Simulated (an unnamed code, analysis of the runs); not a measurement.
# Scatterers in a linear Os chain, part 4 of 4

Which defect blocks the current most, and in which spin?

unnamed code; DFT PBE, plane waves, PAW; relaxation of a chain's period (the session's first sound run).

So far, transmission at the energy nearest the Fermi level, one spin: step 5 (transmission between the leads, defect one Os replaced by Bi) 2.72.

## Step 7: Transmission between the leads, defect one atom moved sideways, not relaxed

This step: DFT PBE, plane waves, PAW; transmission of a junction in a chain (unnamed code).

System of this step: linear Os chain, one atom moved sideways, not relaxed. The cell holds 12 atoms: 12 Os. Its edges and angles: a = 7.500 Å, b = 7.500 Å, c = 26.918 Å, α = 90.0°, β = 90.0°, γ = 90.0°. Regions: held atoms, 8 atoms (8 Os); free atoms, 4 atoms (4 Os). Vacuum lies along a and b. The structure's axis is c.

The transmission is computed for this geometry in the same way.

input.yaml reads:

```yaml
crystal:
  lattice:
    - [7.5, 0.0, 0.0]
    - [0.0, 7.5, 0.0]
    - [0.0, 0.0, 26.9181297762]
  atoms:
    - { symbol: Os, position: [0.5, 0.5, 0.0] }
    - { symbol: Os, position: [0.5, 0.5, 0.083333333] }
    - { symbol: Os, position: [0.5, 0.5, 0.166666667] }
    - { symbol: Os, position: [0.5, 0.5, 0.25] }
    - { symbol: Os, position: [0.5, 0.5, 0.333333333] }
    - { symbol: Os, position: [0.5, 0.5, 0.416666667] }
    - { symbol: Os, position: [0.553333333, 0.5, 0.5] }
    - { symbol: Os, position: [0.5, 0.5, 0.583333333] }
    - { symbol: Os, position: [0.5, 0.5, 0.666666667] }
    - { symbol: Os, position: [0.5, 0.5, 0.75] }
    - { symbol: Os, position: [0.5, 0.5, 0.833333333] }
    - { symbol: Os, position: [0.5, 0.5, 0.916666667] }
kpoints:
  mp_grid: { grid: [1, 1, 5] }
scf:
  occupations: { method: fermi_dirac, width: 0.05 }
hamiltonian:
  xc: pbe
output:
  transmission:
    e_range: [-2, 2]
    de: 0.035
    kmesh: [1, 1]
    reduced_basis: true
    leads: [[11, 0]]
  dos: { projected: true, e_range: [-4, 3] }
  write_potential: true
  write_density: true
  volumetric_format: npy
```

Launch:

```sh
$ dft run input.yaml --threads 4 --pin off --max-ram 8192MiB --backend cpu --events-out ev --progress --plain --runs-dir out
```

Numbers of over 12 decimals in the logs are rounded to 6 here.

The log of the run:

```text
[...]
Crystal: 12 atoms, lattice volume = 1514.145 Å³
Basis set: ecut = 420 eV, 29625 PW (Γ)
Bands: 116, of which v1, the nominal top of the filled ones, is band 96 counted from 1 (95 counted from 0)
Symmetry: 4 space group operations
[...]
k-points: 3 of 5
[...]
SCF iter   1: F=—  HF=-136555.524584 eV  |F-HF|=—  |Δ(HF+E_count)|=         —  Δρ=1.06e-2  dr2=1.56e0  ethr=1.77e-3  ⟨swp⟩=6.3  Hψ=1378  notcnv=0
[...]
SCF iter   9: F=-136555.300923 eV  HF=-136555.300923 eV  |F-HF|=1.19e-9  |Δ(HF+E_count)|=   2.72e-8  Δρ=1.15e-6  dr2=2.21e-8  ethr=5.21e-11  ⟨swp⟩=7.7  Hψ=851  notcnv=0
SCF 1 converged in 9 iterations: F = -136555.300923 eV  dr2 = 2.21e-8
[...]
transmission: 34 of 204 steps passed
transmission: 68 of 204 steps passed
[...]
transmission: 204 of 204 steps passed
[...]
SCF converged after 9 iterations
Free energy (F): -136555.300923 eV
[...]
Internal energy: -136555.053821 eV  (E = F + TS)
E sigma→0 (E₀):  -136555.177372 eV
Entropy (-TS):   -0.247102 eV (-20.592 meV/atom)
Fermi energy:    -1.905588 eV
[...]
--- Band table (eV) ---
  k-point 0: bands = [... 92 lower, -2.1486, -2.1170, -1.9642, -1.9639, -1.8952, -1.8945, -1.7166, -1.6920, ... 16 higher]
  k-point 1: bands = [... 92 lower, -2.0989, -2.0608, -1.9877, -1.9810, -1.9162, -1.7777, -1.7152, -1.6763, ... 16 higher]
  k-point 2: bands = [... 92 lower, -2.1868, -2.1309, -1.9702, -1.8717, -1.8599, -1.7731, -1.7706, -1.5975, ... 16 higher]
--- Transmission ---
  basis      : 497 plane waves across, 34 finite elements along
  points     : 1, standing for a mesh of 1 x 1
[...]
filled         : 5.8 meV under the level at which it is neutral
    channels       : 6.000000e0 a spin
[...]
junction   : crystal 0 to crystal 0, 0.42 to 25.10 Å
    transmission   : 5.780692e0 a spin
[...]
conductance    : 7.9514e14 S/m² at 300 K (7.9505e14 on every other energy)
[...]
resistance     : 4.7680e-5 Ω µm² beyond half of each lead's own
```

Elapsed: 36 s, on 4 threads of Intel Xeon Platinum 8488C (Sapphire Rapids), shared host; peak memory 2.4 GiB; 2.2 min of CPU time.

Numbers from this step:

```yaml
energy_at_zero_smearing: -136555.1774 eV
transmission_at_the_energy_nearest_the_fermi_level_one_spin: 5.781
step_of_the_lead_s_hamiltonian: 3.1 meV
conductance_of_the_junction: 5.773 G₀
```

The transmission, one spin by energy, zero at the Fermi level:

energy (eV), transmission, one spin and a bar from the least value:
```
   -2.000       3.87 ###########
   -1.895       3.91 ###########
   -1.790       3.95 ############
   -1.685       3.96 ############
   -1.615       3.98 ############
   -1.510       4.00 ############
   -1.405       4.79 ###################
   -1.300       5.18 #######################
   -1.195       5.46 #########################
   -1.090       5.69 ############################
   -0.985       5.84 #############################
   -0.915       5.89 #############################
   -0.810       5.95 ##############################
   -0.705       5.96 ##############################
   -0.670       5.96 ##############################
   -0.600       5.96 ##############################
   -0.495       5.94 ##############################
   -0.390       5.92 ##############################
   -0.285       5.89 #############################
   -0.215       5.88 #############################
   -0.110       5.84 #############################
   -0.005       5.78 ############################
    0.100       5.68 ###########################
    0.205       5.49 ##########################
    0.310       5.16 #######################
    0.415       4.31 ###############
    0.485       3.64 #########
    0.590       3.78 ##########
    0.695       3.81 ##########
    0.730       3.81 ##########
    0.800       3.81 ##########
    0.905       3.79 ##########
    1.010       3.75 ##########
    1.115       3.70 #########
    1.185       3.64 #########
    1.290       3.52 ########
    1.395       3.26 #####
    1.500       2.67 
    1.605       2.76 #
    1.710       2.80 #
    1.815       2.82 #
    1.885       2.84 ##
```

The open channels of the lead, one spin by energy, zero at the Fermi level:

```csv
energy (eV),"open channels of the lead, one spin"
-2.000,4
-1.895,4
-1.790,4
-1.685,4
-1.615,4
-1.510,5
-1.405,6
-1.300,6
-1.195,6
-1.090,6
-0.985,6
-0.915,6
-0.810,6
-0.705,6
-0.600,6
-0.495,6
-0.390,6
-0.285,6
-0.215,6
-0.110,6
-0.005,6
0.100,6
0.205,6
0.310,6
0.415,6
0.485,4
0.590,4
0.695,4
0.800,4
0.905,4
1.010,4
1.115,4
1.185,4
1.290,4
1.395,4
1.500,3
1.605,3
1.710,3
1.815,3
1.885,3
```

Projected DOS an atom over height of the atomic layer and energy from the Fermi level. Layers: Os Os Os Os Os Os Os Os Os Os Os Os (hydrogen named only where alone); broadened by a Gaussian of 0.15 eV, since few k-points sample the long cell.

Ten even steps from '_' (0.47 states/eV) to '@' (3.79 states/eV), each cell a mean:
```
::......................
........................
....__..............__..
::----::::------::::----
**######****++****######
************++**********
++++++++++++**++++++++++
++==++++==++++++==++++==
==++==++==++**++==++==++
++++++++++**##**++++++++
**####**##########**####
@@%%%%@@@@##**##@@@@%%%%
++++++++==------==++++++
::::::::::::::::::::::::
::--::--------------::--
::::::::::..::..::::::::
____________..__________
____________..__________
____________..__________
__....____......____....
....____..........____..
::..____::::..::::____..
```
Columns: height of the atomic layer (Å) from 0 to 24.7; rows upwards: energy from the Fermi level (eV) from -3.98 to 1.47.

The conductance is 5.77 G₀, with 6 channels a spin open in the lead. The lead's Hamiltonian steps by 3.1 meV, which the program lets pass, though it counts in the error estimate.

## Step 8: Landauer integrals

This step: Landauer integrals over the computed T(E), interpolated linearly between its energies (analysis of the runs above).

This step gave:

```
conductance at 300 K, interpolated from T(E) : 5.772 G₀
thermopower at 300 K                         : 0.9905 μV/K
Lorenz number over L0                        : 0.9968
```

T(E) held rigid; rough near sharp steps of T(E). The conductance at 300 K by shift of the leads' level:

```csv
shift of the leads' level (eV),conductance at 300 K (G₀)
-1.6,3.98
-1.4,4.77
-1.2,5.44
-1.0,5.81
-0.8,5.95
-0.6,5.96
-0.4,5.92
-0.2,5.87
0.0,5.77
0.2,5.49
0.4,4.39
0.6,3.78
0.8,3.80
1.0,3.75
1.2,3.62
1.4,3.16
1.6,2.75
```

T(E) held rigid; rough near sharp steps of T(E). Thermopower at 300 K against shift of the leads' level:

shift of the leads' level (eV), thermopower at 300 K (μV/K) and a bar from the least value:
```
    -1.65       -0.5 ##########
    -1.55       -3.4 #######
    -1.45       -9.7 
    -1.40       -7.8 ##
    -1.30       -4.5 ######
    -1.20       -3.3 #######
    -1.10       -2.4 ########
    -1.05       -1.9 #########
    -0.95       -1.1 ##########
    -0.85       -0.5 ##########
    -0.75       -0.2 ###########
    -0.65        0.0 ###########
    -0.60        0.1 ###########
    -0.50        0.2 ###########
    -0.40        0.3 ###########
    -0.30        0.3 ###########
    -0.20        0.4 ###########
    -0.15        0.5 ###########
    -0.05        0.8 ############
     0.05        1.3 ############
     0.15        2.4 ##############
     0.20        3.2 ##############
     0.30        6.9 ###################
     0.40       17.1 ##############################
     0.50        1.8 #############
     0.60       -1.0 ##########
     0.65       -0.5 ##########
     0.75        0.1 ###########
     0.85        0.4 ###########
     0.95        0.6 ############
     1.05        1.0 ############
     1.10        1.2 ############
     1.20        2.1 #############
     1.30        4.2 ################
     1.40       11.3 ########################
     1.45       12.0 ########################
     1.55       -0.9 ##########
     1.65       -1.1 ##########
```

The two levels move by half the bias each and T(E) is held rigid. Table of current from the zero-bias T(E) by bias:

```csv
bias (V),current from the zero-bias T(E) (μA)
0.000,0
0.100,44.7
0.200,89.3
0.300,134
0.400,178
0.500,222
0.600,265
0.700,307
0.800,348
0.900,387
1.000,425
1.100,462
1.200,500
1.300,538
1.400,575
1.500,613
1.600,651
1.700,689
1.800,726
1.900,764
2.000,801
```

The thermopower is 0.990 μV/K. The Lorenz ratio is 1.00, where the Wiedemann-Franz law gives 1. Moving the level by up to 0.1 eV either way gives 0.59 to 1.7 μV/K.

## Step 9: A repeat with changed settings

This step: DFT PBE, plane waves, PAW; transmission of a junction in a chain; changed: hamiltonian.pseudopotentials = {"kind": "paw", "source": "jth"}, scf.occupations.width = null, scf.occupations.method = "tetrahedron_uncorrected", kpoints.mp_grid.shift = [0.0, 0.0, 0.5] (unnamed code).

System of this step: linear Os chain, one Os replaced by Bi. The cell holds 12 atoms: 11 Os and 1 Bi. Its edges and angles: a = 7.500 Å, b = 7.500 Å, c = 26.990 Å, α = 90.0°, β = 90.0°, γ = 90.0°. Regions: held atoms, 7 atoms (7 Os); free atoms, 5 atoms (4 Os and 1 Bi). Vacuum lies along a and b. The structure's axis is c.

The atoms of the transmission run (one Os replaced by Bi) are kept and the input is varied, to see whether the result depends on it. The ELF is not written this time.

input.yaml reads:

```yaml
crystal:
  lattice:
    - [7.5, 0.0, 0.0]
    - [0.0, 7.5, 0.0]
    - [0.0, 0.0, 26.9901297762]
  atoms:
    - { symbol: Os, position: [0.5, 0.5, 0.0] }
    - { symbol: Os, position: [0.5, 0.5, 0.08311103] }
    - { symbol: Os, position: [0.5, 0.5, 0.16622206] }
    - { symbol: Os, position: [0.5, 0.5, 0.24933309] }
    - { symbol: Os, position: [0.5, 0.5, 0.3292672747] }
    - { symbol: Os, position: [0.5, 0.5, 0.4081804294] }
    - { symbol: Bi, position: [0.5, 0.5, 0.5] }
    - { symbol: Os, position: [0.5, 0.5, 0.5918195706] }
    - { symbol: Os, position: [0.5, 0.5, 0.6707327253] }
    - { symbol: Os, position: [0.5, 0.5, 0.75066691] }
    - { symbol: Os, position: [0.5, 0.5, 0.83377794] }
    - { symbol: Os, position: [0.5, 0.5, 0.91688897] }
kpoints:
  mp_grid: { grid: [1, 1, 5], shift: [0.0, 0.0, 0.5] }
scf:
  occupations: { method: tetrahedron_uncorrected }
hamiltonian:
  xc: pbe
  pseudopotentials: { kind: paw, source: jth }
output:
  transmission:
    e_range: [-2, 2]
    de: 0.035
    kmesh: [1, 1]
    reduced_basis: true
    leads: [[11, 0]]
  dos: { projected: true, e_range: [-4, 3] }
  write_potential: true
  write_density: true
  volumetric_format: npy
```

The log of the run:

```text
Warning: <dir> the checks of this Os dataset prove no rule for summing its radial tables, as where they were carried onto another mesh than they were made on, and Gregory's rule is taken, under which a leading mesh point left out moves its sums only by what lay on the interval it spanned. That does not make them correct, and they differ from Quantum ESPRESSO's on this file; a re-export a fraction of a mesh step off can move them. hamiltonian.pseudopotentials.radial_quadrature: simpson_from_first_knot sums it by `pw.x`'s rule; on a PAW file no value gives `pw.x`'s numbers. What more to know: hamiltonian.pseudopotentials.radial_quadrature, in the input reference
Warning: <dir> the checks of this Bi dataset prove no rule for summing its radial tables, as where they were carried onto another mesh than they were made on, and Gregory's rule is taken, under which a leading mesh point left out moves its sums only by what lay on the interval it spanned. That does not make them correct, and they differ from Quantum ESPRESSO's on this file; a re-export a fraction of a mesh step off can move them. hamiltonian.pseudopotentials.radial_quadrature: simpson_from_first_knot sums it by `pw.x`'s rule; on a PAW file no value gives `pw.x`'s numbers. What more to know: hamiltonian.pseudopotentials.radial_quadrature, in the input reference
Os: projections on atomic orbitals take those of the free atom [Xe 4f14] 5d6 6s2, of charge +0.00 (hamiltonian.pseudopotentials.projection_atoms); the dataset's partial waves leave at most 1.3e-5 of an orbital's norm unspanned inside its sphere
Engine: dft, x86_64-unknown-linux-gnu
Pseudopotentials: kind: paw
Pseudopotential: Os, paw, valence charge 8, recommended cutoff 600 eV (normal), Os.paw
Pseudopotential: Bi, paw, valence charge 15, recommended cutoff 1800 eV (normal), Bi.paw
Functional definition: PBE
  parameter kappa = 0.804
  parameter beta = 0.066725
  exchange = pbe_x(kappa = kappa, mu = beta*pi^2/3)
  correlation = pbe_c(beta = beta)
Error: memory limit exceeded: the `transmission` phase of `transmission` needs 18.30 GiB against the run's memory maximum of 8.00 GiB; largest carriers: transmission 16.26 GiB, source scf tables 0.89 GiB, source scf state 0.79 GiB, unmodelled-tail allowance 0.36 GiB; the layers of output.transmission grow with the square of the cell's cross-section: a lower cutoff or a narrower output.transmission.e_range takes less, and so, most of all in a narrow cell, does a wider de; where no e_range is typed, a fill by count is planned with a gap of 40 thermal energies
with nothing else changed it takes a maximum of at least 18.30 GiB, with nothing to spare, and 20.13 GiB leaves up to a tenth: --max-ram 20.13GiB where that set the maximum, else more of the term that did, and with no share typed, where 20.13 GiB is over 0.88 of the host's memory or its container's limit, a share of 0.88 or more that holds the maximum too (--max-ram-frac F), where one does; The budget is ten eleventh [...]
`transmission` follows the SCF: where the deck gives it k-points, a mesh or a band count of its own, those are what to reduce (not on a resume, whose deck is fixed)
```

It took 1.5 s on 4 threads; peak memory 0.82 GiB.

The program refused the input before any cycle.

The program's message: “Error: memory limit exceeded: the `transmission` phase of `transmission` needs 18.30 GiB against the run's memory maximum of 8.00 GiB; largest carriers: transmission 16.26 GiB, source scf tables 0.89 …”

## Step 10: Results

```json
{
 "conductance of the perfect wire": "6.00 G₀",
 "conductance, one Os replaced by Bi": "2.72 G₀",
 "thermopower, one Os replaced by Bi": "1.41 μV/K",
 "conductance, one atom moved sideways, not relaxed": "5.77 G₀",
 "thermopower, one atom moved sideways, not relaxed": "0.990 μV/K"
}
```

**Reading.** The lowest conductance comes with one Os replaced by Bi (2.72 G₀) and the highest with one atom moved sideways, not relaxed (5.77 G₀). With one Os replaced by Bi, 45 % of the conductance of that run's own lead (6.00 G₀) is left. With one atom moved sideways, not relaxed, 96 % of the conductance of that run's own lead (6.00 G₀) is left, so it scatters little at the Fermi level. Transport is coherent and elastic here: the atoms are frozen, so scattering by vibrations plays no part. The free region is short: held atoms still bear up to 1.5 eV/Å after a relaxation. Spin-orbit coupling is left out, which matters for the bands of heavy atoms. A junction with open d shells ran without spin, and none was tried there; atoms at the junction may want a moment. A cell with an odd number of electrons ran without spin; a level of the scatterer near the Fermi level could split if spin were allowed. The lead's cell of one atom keeps the chain straight and evenly spaced; a zigzag or dimerised form may lie lower.

[Logs are printed without paths, hosts, clocks, repeated set-up lines and the standing remarks that a program may print on its own settings, such as how far it seeks lower states.]

[Hosts, paths, dates, database ids (printed as entryN), source tags and the programs' standing remarks are cut or masked in the printed files.]
